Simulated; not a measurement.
**Simulated STM of Pt(322)**

Aim: Tersoff-Hamann images and vacuum spectra of Pt(322).

Calculated with an electronic-structure code; plane-wave DFT, PBE-D3(BJ), built-in PAW, in the first sound run; inputs show where later runs differ.

### Step 1. Starting point

The cell holds 19 atoms: 19 Pt. Cell: a = 2.772 Å, b = 11.429 Å, c = 25.557 Å, α = 90.0°, β = 90.0°, γ = 90.0°. Vacuum lies along c.

### Step 2. Relaxation

The structure is relaxed first, because levels and dipoles at a surface follow the positions of the outer atoms.

input.yaml reads:

```yaml
crystal:
  lattice:
    - [2.77185858, 0.0, 0.0]
    - [0.0, 11.42866571, 0.0]
    - [0.0, 0.0, 25.5566568513]
  atoms:
    - { symbol: Pt, position: [0.5, 0.38235294, 0.3325943628] }
    - { symbol: Pt, position: [0.0, 0.17647059, 0.3511949891] }
    - { symbol: Pt, position: [0.5, 0.97058824, 0.3697956155] }
    - { symbol: Pt, position: [0.0, 0.76470588, 0.3883962418] }
    - { symbol: Pt, position: [0.5, 0.55882353, 0.4069968682] }
    - { symbol: Pt, position: [0.0, 0.35294118, 0.4255974946] }
    - { symbol: Pt, position: [0.5, 0.14705882, 0.4441981209] }
    - { symbol: Pt, position: [0.0, 0.94117647, 0.4627987473] }
    - { symbol: Pt, position: [0.5, 0.73529412, 0.4813993736] }
    - { symbol: Pt, position: [0.0, 0.52941176, 0.5] }
    - { symbol: Pt, position: [0.5, 0.32352941, 0.5186006264] }
    - { symbol: Pt, position: [0.0, 0.11764706, 0.5372012527] }
    - { symbol: Pt, position: [0.5, 0.91176471, 0.5558018791] }
    - { symbol: Pt, position: [0.0, 0.70588235, 0.5744025054] }
    - { symbol: Pt, position: [0.5, 0.5, 0.5930031318] }
    - { symbol: Pt, position: [0.0, 0.29411765, 0.6116037582] }
    - { symbol: Pt, position: [0.5, 0.08823529, 0.6302043845] }
    - { symbol: Pt, position: [0.0, 0.88235294, 0.6488050109] }
    - { symbol: Pt, position: [0.5, 0.67647059, 0.6674056372] }
kpoints:
  mp_grid: { grid: [10, 3, 1] }
hamiltonian:
  xc: pbe
  dispersion: d3bj
scf:
  occupations: { method: fermi_dirac, width: 0.1 }
  convergence: { dr2_threshold: 1.0e-08 }
efield:
  axis: 3
  dipole_correction: true
  ramp_position: 0.97
  ramp_width: 0.06
relax:
  f_tol: 0.015
  max_steps: 90
  constraints: [{ sites: [0, 1, 2, 3, 4, 5] }]
output:
  write_potential: true
  write_density: true
  volumetric_format: npy
```

The run is started by

```console
$ dft run input.yaml --threads 4 --pin off --max-ram 12288MiB --backend cpu --events-out ev --progress --plain --runs-dir out
```

Numbers of over 12 decimals in the logs are rounded to 6 here.

The program printed:

```text
Engine: dft, x86_64-unknown-linux-gnu
Pseudopotentials: kind: paw
Pseudopotential: Pt, paw, valence charge 18, recommended cutoff 420 eV (normal), Pt.paw
Functional definition: PBE
  parameter kappa = 0.804
  parameter beta = 0.066725
  exchange = pbe_x(kappa = kappa, mu = beta*pi^2/3)
  correlation = pbe_c(beta = beta)
Crystal: 19 atoms, lattice volume = 809.600 Å³
Basis set: ecut = 420 eV, 15903 PW (Γ), exchange–correlation on 40×160×360 points (8 copies of the dense FFT grid, shifted against one another)
Bands: 206, of which v1, the nominal top of the filled ones, is band 171 counted from 1 (170 counted from 0)
Symmetry: 2 space group operations
k-points: 12 of 30 (time reversal used)
Non-local potential: Pt, projectors of the file, l = 0: 3, l = 1: 2, l = 2: 2, l = 3: 1
PAW form: soft (Blöchl's): semilocal exchange-correlation on the pseudo side does not see the compensation charge
PAW one-centre angular grid: Pt, 590 points (default); XC on 64 Gauss nodes
Initial density: superposition of atomic densities (neutral atoms: chi_scale 0, normalization atom), corrected by the library's trained network
Initial wavefunctions: pseudopotential atomic-orbital guess
Functional: x = pbe(κ = 0.804, μ = 0.219515), c = pbe(β = 0.066725)
SCF iter   1: F=—  HF=-237942.045669 eV  |F-HF|=—  |Δ(HF+E_count)|=         —  Δρ=6.63e-3  dr2=2.46e0  ethr=1.77e-3  p=-0.000 e·Å  D=-1.17e-10 V/Å  ΔV_dip=0.00 eV  dr2_dipole=1.99e-9  V_vac-E_F(+/−)=5.13/5.13 eV  ⟨swp⟩=7.2  Hψ=10208  notcnv=0  defer=137
efield: sawtooth ramp at fractional position 0.9700 (set: `efield.ramp_position`, or a place that a band, a saddle search or an elastic batch's reference lends), width 0.0600; the density the first Hamiltonian is built on has a dipole p = -0.000 e·Å; the dipole correction subtracts the counter field D = -1.17e-10 V/Å, which shifts the + side's vacuum level by +0.00 eV against the − side's; the planar-averaged density in the ramp window peaks in size at 4.5e-6 e/Å³
preconditioner: auto → LDOS  [metal: Δε(μ)=0.004 eV  Ē_g=7.309 eV  σ=0.100 eV  W_gap=0.01  n_scr=152 (ndim 8)  ℏωp=18.0 eV  f_vac=0.589  D(μ)=33.39/eV (n_scr^D=272)  β→1.0]
SCF iter   2: F=—  HF=-237942.008495 eV  |F-HF|=—  |Δ(HF+E_count)|=   3.72e-2  Δρ=3.67e-3  dr2=1.93e-1  ethr=7.18e-4  p=0.000 e·Å  D=2.83e-5 V/Å  ΔV_dip=-0.00 eV  dr2_dipole=3.26e-7  V_vac-E_F(+/−)=5.56/5.56 eV  ⟨swp⟩=2.0  Hψ=2924  notcnv=0  defer=190
SCF iter   3: F=—  HF=-237941.997674 eV  |F-HF|=—  |Δ(HF+E_count)|=   1.08e-2  Δρ=1.60e-3  dr2=1.28e-1  ethr=5.65e-5  p=-0.000 e·Å  D=-3.53e-5 V/Å  ΔV_dip=0.00 eV  dr2_dipole=4.94e-7  V_vac-E_F(+/−)=5.49/5.48 eV  ⟨swp⟩=3.0  Hψ=4649  notcnv=0  defer=190
SCF iter   4: F=—  HF=-237941.985910 eV  |F-HF|=—  |Δ(HF+E_count)|=   1.18e-2  Δρ=5.64e-4  dr2=6.99e-3  ethr=3.74e-5  p=0.000 e·Å  D=9.03e-6 V/Å  ΔV_dip=-0.00 eV  dr2_dipole=8.75e-9  V_vac-E_F(+/−)=5.56/5.56 eV  ⟨swp⟩=2.0  Hψ=3356  notcnv=0  defer=190
SCF iter   5: F=—  HF=-237941.985417 eV  |F-HF|=—  |Δ(HF+E_count)|=   4.94e-4  Δρ=2.63e-4  dr2=1.53e-3  ethr=2.04e-6  p=-0.000 e·Å  D=-4.43e-6 V/Å  ΔV_dip=0.00 eV  dr2_dipole=9.72e-9  V_vac-E_F(+/−)=5.56/5.56 eV  ⟨swp⟩=2.3  Hψ=3579  notcnv=0  defer=190
SCF iter   6: F=—  HF=-237941.985423 eV  |F-HF|=—  |Δ(HF+E_count)|=   6.47e-6  Δρ=8.57e-5  dr2=3.15e-4  ethr=4.48e-7  p=0.000 e·Å  D=9.08e-7 V/Å  ΔV_dip=-0.00 eV  dr2_dipole=4.74e-9  V_vac-E_F(+/−)=5.55/5.55 eV  ⟨swp⟩=2.2  Hψ=3222  notcnv=0  defer=190
SCF iter   7: F=—  HF=-237941.985423 eV  |F-HF|=—  |Δ(HF+E_count)|=   1.46e-7  Δρ=3.87e-5  dr2=3.08e-5  ethr=9.22e-8  p=0.000 e·Å  D=7.37e-8 V/Å  ΔV_dip=-0.00 eV  dr2_dipole=3.86e-11  V_vac-E_F(+/−)=5.55/5.55 eV  ⟨swp⟩=1.4  Hψ=2381  notcnv=0  defer=190
SCF iter   8: F=—  HF=-237941.985433 eV  |F-HF|=—  |Δ(HF+E_count)|=   9.54e-6  Δρ=1.07e-5  dr2=3.28e-6  ethr=9.02e-9  p=0.000 e·Å  D=1.97e-7 V/Å  ΔV_dip=-0.00 eV  dr2_dipole=3.60e-11  V_vac-E_F(+/−)=5.55/5.55 eV  ⟨swp⟩=2.0  Hψ=3314  notcnv=0  defer=190
SCF iter   9: F=—  HF=-237941.984718 eV  |F-HF|=—  |Δ(HF+E_count)|=   7.15e-4  Δρ=3.85e-6  dr2=3.64e-7  ethr=9.59e-10  p=-0.000 e·Å  D=-1.63e-8 V/Å  ΔV_dip=0.00 eV  dr2_dipole=1.40e-11  V_vac-E_F(+/−)=5.55/5.55 eV  ⟨swp⟩=2.2  Hψ=3622  notcnv=0  defer=178
SCF iter  10: F=—  HF=-237941.984718 eV  |F-HF|=—  |Δ(HF+E_count)|=   1.96e-7  Δρ=2.51e-6  dr2=1.12e-7  ethr=1.06e-10  p=0.000 e·Å  D=5.38e-8 V/Å  ΔV_dip=-0.00 eV  dr2_dipole=3.37e-13  V_vac-E_F(+/−)=5.55/5.55 eV  ⟨swp⟩=2.0  Hψ=3279  notcnv=0  defer=178
SCF iter  11: F=—  HF=-237941.984718 eV  |F-HF|=—  |Δ(HF+E_count)|=   5.33e-8  Δρ=1.17e-6  dr2=4.08e-8  ethr=3.27e-11  p=-0.000 e·Å  D=-3.74e-9 V/Å  ΔV_dip=0.00 eV  dr2_dipole=1.10e-12  V_vac-E_F(+/−)=5.55/5.55 eV  ⟨swp⟩=2.0  Hψ=3260  notcnv=0  defer=178
SCF iter  12: F=-237941.984718 eV  HF=-237941.984718 eV  |F-HF|=1.27e-8  |Δ(HF+E_count)|=   1.38e-8  Δρ=4.24e-7  dr2=3.45e-9  ethr=2.92e-12  p=-0.000 e·Å  D=-5.18e-9 V/Å  ΔV_dip=0.00 eV  dr2_dipole=5.10e-13  V_vac-E_F(+/−)=5.55/5.55 eV  ⟨swp⟩=7.9  Hψ=16931  notcnv=0
SCF 1 converged in 12 iterations: F = -237941.984718 eV  dr2 = 3.45e-9
  greatest PAW one-centre occupation: 1.000 electrons in one spin orbital (limit 2), on the Pt atom at site 13 (counted from 0), in its partial waves of l = 0
relax step   1: F+E_penalty+E_count = -237941.98471832 eV  Δ(F+E_penalty+E_count) = +0.000e0 eV  max|allowed force component| = 8.906e-1 eV/Å  Δτ_max = 0.0000 Å  (12 SCF iters, accepted)
Initial density: handed on by an earlier stage of this run
Initial wavefunctions: those handed on with the density
iter 1 solved again at ethr=4.34e-4 eV; its pass at ethr=3.10e-3 eV (dr2=1.49e0 eV) is discarded
SCF iter   1: F=—  HF=-237942.258000 eV  |F-HF|=—  |Δ(HF+E_count)|=         —  Δρ=8.88e-3  dr2=1.22e0  ethr=4.34e-4  p=-0.000 e·Å  D=-7.49e-8 V/Å  ΔV_dip=0.00 eV  dr2_dipole=1.34e-1  V_vac-E_F(+/−)=5.55/5.55 eV  ⟨swp⟩=1.4  Hψ=8031  notcnv=0  defer=192
efield: sawtooth ramp at fractional position 0.9700 (set: `efield.ramp_position`, or a place that a band, a saddle search or an elastic batch's reference lends), width 0.0600; the density the first Hamiltonian is built on has a dipole p = -0.000 e·Å; the dipole correction subtracts the counter field D = -7.49e-8 V/Å, which shifts the + side's vacuum level by +0.00 eV against the − side's; the planar-averaged density in the ramp window peaks in size at 7.2e-7 e/Å³
preconditioner: auto → LDOS  [metal: Δε(μ)=0.012 eV  Ē_g=7.376 eV  σ=0.100 eV  W_gap=0.03  n_scr=152 (ndim 8)  ℏωp=18.0 eV  f_vac=0.588  D(μ)=32.99/eV (n_scr^D=272)  β→1.0]
[...]
preconditioner: auto → LDOS  [metal: Δε(μ)=0.007 eV  Ē_g=7.367 eV  σ=0.100 eV  W_gap=0.02  n_scr=152 (ndim 8)  ℏωp=18.0 eV  f_vac=0.588  D(μ)=33.09/eV (n_scr^D=272)  β→1.0]
SCF iter   2: F=—  HF=-237942.201026 eV  |F-HF|=—  |Δ(HF+E_count)|=   3.71e-4  Δρ=1.99e-4  dr2=4.91e-4  ethr=7.76e-7  p=-0.006 e·Å  D=-1.29e-3 V/Å  ΔV_dip=0.03 eV  dr2_dipole=1.68e-5  V_vac-E_F(+/−)=5.59/5.55 eV  ⟨swp⟩=2.2  Hψ=4808  notcnv=0  defer=194
SCF iter   3: F=—  HF=-237942.200925 eV  |F-HF|=—  |Δ(HF+E_count)|=   1.01e-4  Δρ=9.13e-5  dr2=1.30e-4  ethr=1.44e-7  p=-0.006 e·Å  D=-1.27e-3 V/Å  ΔV_dip=0.03 eV  dr2_dipole=8.01e-10  V_vac-E_F(+/−)=5.59/5.55 eV  ⟨swp⟩=2.2  Hψ=3988  notcnv=0  defer=194
SCF iter   4: F=—  HF=-237942.200906 eV  |F-HF|=—  |Δ(HF+E_count)|=   1.90e-5  Δρ=2.93e-5  dr2=1.30e-5  ethr=3.80e-8  p=-0.006 e·Å  D=-1.31e-3 V/Å  ΔV_dip=0.03 eV  dr2_dipole=1.29e-7  V_vac-E_F(+/−)=5.59/5.55 eV  ⟨swp⟩=3.0  Hψ=4249  notcnv=0  defer=194
SCF iter   5: F=—  HF=-237942.200193 eV  |F-HF|=—  |Δ(HF+E_count)|=   7.13e-4  Δρ=1.13e-5  dr2=3.24e-6  ethr=3.80e-9  p=-0.006 e·Å  D=-1.30e-3 V/Å  ΔV_dip=0.03 eV  dr2_dipole=3.20e-8  V_vac-E_F(+/−)=5.59/5.55 eV  ⟨swp⟩=2.5  Hψ=3879  notcnv=0  defer=194
SCF iter   6: F=—  HF=-237942.200193 eV  |F-HF|=—  |Δ(HF+E_count)|=   1.89e-7  Δρ=5.82e-6  dr2=7.33e-7  ethr=9.48e-10  p=-0.006 e·Å  D=-1.30e-3 V/Å  ΔV_dip=0.03 eV  dr2_dipole=3.74e-11  V_vac-E_F(+/−)=5.59/5.55 eV  ⟨swp⟩=2.2  Hψ=3302  notcnv=0  defer=194
SCF iter   7: F=—  HF=-237942.200193 eV  |F-HF|=—  |Δ(HF+E_count)|=   1.03e-7  Δρ=2.74e-6  dr2=2.05e-7  ethr=2.14e-10  p=-0.006 e·Å  D=-1.30e-3 V/Å  ΔV_dip=0.03 eV  dr2_dipole=6.93e-10  V_vac-E_F(+/−)=5.59/5.55 eV  ⟨swp⟩=2.0  Hψ=3282  notcnv=0  defer=194
SCF iter   8: F=—  HF=-237942.200193 eV  |F-HF|=—  |Δ(HF+E_count)|=   6.52e-8  Δρ=1.07e-6  dr2=2.39e-8  ethr=6.01e-11  p=-0.006 e·Å  D=-1.30e-3 V/Å  ΔV_dip=0.03 eV  dr2_dipole=1.70e-10  V_vac-E_F(+/−)=5.59/5.55 eV  ⟨swp⟩=1.6  Hψ=2617  notcnv=0  defer=194
SCF iter   9: F=-237942.200193 eV  HF=-237942.200193 eV  |F-HF|=1.01e-8  |Δ(HF+E_count)|=   2.11e-8  Δρ=4.96e-7  dr2=3.77e-9  ethr=2.92e-12  p=-0.006 e·Å  D=-1.30e-3 V/Å  ΔV_dip=0.03 eV  dr2_dipole=5.15e-11  V_vac-E_F(+/−)=5.59/5.55 eV  ⟨swp⟩=9.0  Hψ=15580  notcnv=0
SCF 5 converged in 9 iterations: F = -237942.200193 eV  dr2 = 3.77e-9
relax step   5: F+E_penalty+E_count = -237942.20019329 eV  Δ(F+E_penalty+E_count) = -5.044e-4 eV  max|allowed force component| = 7.366e-3 eV/Å  Δτ_max = 0.0132 Å  (9 SCF iters, accepted)
NSCF: frozen V_eff on 12 k-points
the band table was solved once a step of the walk had ended and its energy, with any forces and stress, was formed, with the checks that follow a solve (11559 applications of the Hamiltonian). They found nothing against the state; the energy, forces and stress were not computed again (output.eigenvalues in the input reference)
WARN: The output density's exchange-correlation potential varies sharply where the density is thin. Do not read a vacuum level from v_tot or v_xc, or from such a field of the output density. On a cell that repeats whose density bears no net charge and no dipole along the vacuum's axis use v_es (v_loc + v_h of the components); under efield.dipole_correction with no amplitude use v_es + v_field, which holds any externa [...]
SCF converged after 9 iterations
Free energy (F): -237942.200193 eV
Harris-Foulkes:  -237942.200193 eV  (|F-HF|=1.01e-8)
Internal energy: -237941.135862 eV  (E = F + TS)
E sigma→0 (E₀):  -237941.668027 eV
Entropy (-TS):   -1.064332 eV (-56.017 meV/atom)
Fermi energy:    4.633720 eV
Dipole field:    D = -0.001309 V/Å  (p = -0.005858 e·Å, saw-weighted, corrected)
Work function:   Φ+ = 5.5876 eV   Φ− = 5.5542 eV
Levels:          The Fermi level and band energies are counted from a zero that moves with the ramp; work functions are not
--- Per-component energies (eV) ---
  E_band       = -8736.042048
  E_kinetic    = 12100.958412
  E_local      = -617622.030178  (includes V_loc(G=0)·N_el)
  E_nonlocal   = 3802.043276
  E_hartree    = 302102.413594
  E_xc         = -4962.399650
  E_vxc        = -5737.747045  (∫ρ·V_xc dr)
  E_paw        = -179627.355675  (= ΣΔE_a)
  E_vpaw       = -5484.113808  (= ΣTr[D̂ρ^β])
  E_aug_tail   = 0.003790  (compensation charges beyond the density's cutoff)
  E_efield     = 0.000004  (sawtooth field / dipole correction)
  E_vefield    = 0.014947  (∫n·V_field dr)
  E_ewald      = 246276.020674
  E_disp       = -10.790110  (pairwise vdW)
  E_smearing   = -1.064332  (= −TS)
  E_closure    = 0.000000  (closes the sum)
  Σ components = -237942.200193   (vs F -237942.200193, Δ=0.00e0)
--- Forces (eV/Å), atoms counted from 1 ---
  atom   1  Pt     0.00000000    -0.23239415     0.60184229
  atom   2  Pt     0.00000000    -0.23395641    -0.05176125
  atom   3  Pt     0.00000000     0.00691654    -0.04892302
  atom   4  Pt     0.00000000     0.04603565    -0.10544306
  atom   5  Pt     0.00000000     0.15930651    -0.73165810
  atom   6  Pt     0.00000000     0.25371860     0.33701751
  atom   7  Pt     0.00000000    -0.00072906    -0.00078124
  atom   8  Pt     0.00000000    -0.00228401    -0.00014384
  atom   9  Pt     0.00000000    -0.00047509     0.00091926
  atom  10  Pt     0.00000000     0.00140862     0.00176756
  atom  11  Pt     0.00000000    -0.00425504    -0.00630651
  atom  12  Pt     0.00000000     0.00123303    -0.00254640
  atom  13  Pt     0.00000000     0.00387779     0.00202014
  atom  14  Pt     0.00000000    -0.00251551    -0.00367564
  atom  15  Pt     0.00000000     0.00037925    -0.00151200
  atom  16  Pt     0.00000000    -0.00015151     0.00466011
  atom  17  Pt     0.00000000     0.00064614     0.00074123
  atom  18  Pt     0.00000000     0.00194481    -0.00357961
  atom  19  Pt     0.00000000     0.00130346     0.00736557
  max |Σ_I F_I| component: 9.62e-6 eV/Å
--- Band table (eV; the first three rows and the last of 12) ---
  k-point 0: bands = [... 167 lower, 4.1711, 4.1764, 4.2905, 4.3863, 4.4605, 4.5786, 4.6151, 4.6265, ... 31 higher]
  k-point 1: bands = [... 167 lower, 4.2543, 4.2877, 4.3719, 4.3797, 4.4980, 4.5456, 4.5776, 4.6275, ... 31 higher]
  k-point 2: bands = [... 167 lower, 4.1762, 4.2395, 4.2973, 4.3755, 4.4230, 4.4694, 4.5140, 4.5454, ... 31 higher]
  k-point 11: bands = [... 167 lower, 4.9711, 5.0405, 5.1456, 5.2286, 6.1438, 6.2290, 6.5890, 6.6182, ... 31 higher]
--- Relaxed structure (5 steps of the walk, 5 accepted, 0 SCFs on fresh bases) ---
  F+E_penalty+E_count = -237942.20019329 eV   max|allowed force component| = 7.366e-3 eV/Å
  atoms:
    - { symbol: Pt, position: [0.500000, 0.382353, 0.332594] }
    - { symbol: Pt, position: [0.0, 0.176471, 0.351195] }
    - { symbol: Pt, position: [0.500000, 0.970588, 0.369796] }
    - { symbol: Pt, position: [0.0, 0.764706, 0.388396] }
    - { symbol: Pt, position: [0.500000, 0.55882353, 0.406997] }
    - { symbol: Pt, position: [0.0, 0.352941, 0.425597] }
    - { symbol: Pt, position: [0.500000, 0.147098, 0.445930] }
    - { symbol: Pt, position: [0.0, 0.939429, 0.464172] }
    - { symbol: Pt, position: [0.500000, 0.729518, 0.482051] }
    - { symbol: Pt, position: [0.0, 0.523376, 0.502763] }
    - { symbol: Pt, position: [0.500000, 0.323255, 0.521075] }
    - { symbol: Pt, position: [0.0, 0.116666, 0.538473] }
    - { symbol: Pt, position: [0.500000, 0.909126, 0.555975] }
    - { symbol: Pt, position: [0.0, 0.699301, 0.573504] }
    - { symbol: Pt, position: [0.500000, 0.494360, 0.602603] }
    - { symbol: Pt, position: [0.0, 0.292185, 0.616033] }
    - { symbol: Pt, position: [0.500000, 0.090363, 0.633260] }
    - { symbol: Pt, position: [0.0, 0.889805, 0.650201] }
    - { symbol: Pt, position: [0.500000, 0.687869, 0.664187] }
```

It took 3.6 min on 4 threads of AMD EPYC 9R14 (Zen 4), shared host; peak memory 3.7 GiB.

The steps of the relaxation:

| step | energy less that of the first step (eV) | largest force component (eV/Å) |
| --- | --- | --- |
| 1 | 0.0000 | 0.8906 |
| 2 | -0.1856 | 0.3646 |
| 3 | -0.2136 | 0.0680 |
| 4 | -0.2150 | 0.0312 |
| 5 | -0.2155 | 0.0074 |

Forces are held to the 2 operations that the run works with; a distortion that breaks them can't arise in this run.

The atoms that moved most (Å):

| atom | dx | dy | dz | length |
| --- | --- | --- | --- | --- |
| Pt15 | 0.000 | -0.064 | 0.245 | 0.254 |
| Pt19 | 0.000 | 0.130 | -0.082 | 0.154 |
| Pt16 | 0.000 | -0.022 | 0.113 | 0.115 |
| Pt10 | 0.000 | -0.069 | 0.071 | 0.099 |
| Pt18 | 0.000 | 0.085 | 0.036 | 0.092 |
| Pt17 | 0.000 | 0.024 | 0.078 | 0.082 |
| Pt14 | 0.000 | -0.075 | -0.023 | 0.079 |
| Pt9 | 0.000 | -0.066 | 0.017 | 0.068 |

Numbers from this step:

| Item | Value |
| --- | --- |
| energy at zero smearing | -237941.6680 eV |
| work function, upper face | 5.588 eV |
| work function, lower face | 5.554 eV |
| dipole along the normal | -0.005858 e·Å |
| step between the vacuum levels | 0.03346 eV |

The relaxation took 5 steps and lowered the energy by 0.22 eV; the largest force on the free atoms ends at 0.0074 eV/Å.

The work function of the upper face is 5.59 eV.

[end of part 1 of 3]

[Logs are printed without paths, hosts, clocks, repeated set-up lines and the standing remarks that a program may print on its own settings, such as how far it seeks lower states.]

[Hosts, paths, dates, database ids (printed as entryN), source tags and the programs' standing remarks are cut or masked in the printed files.]
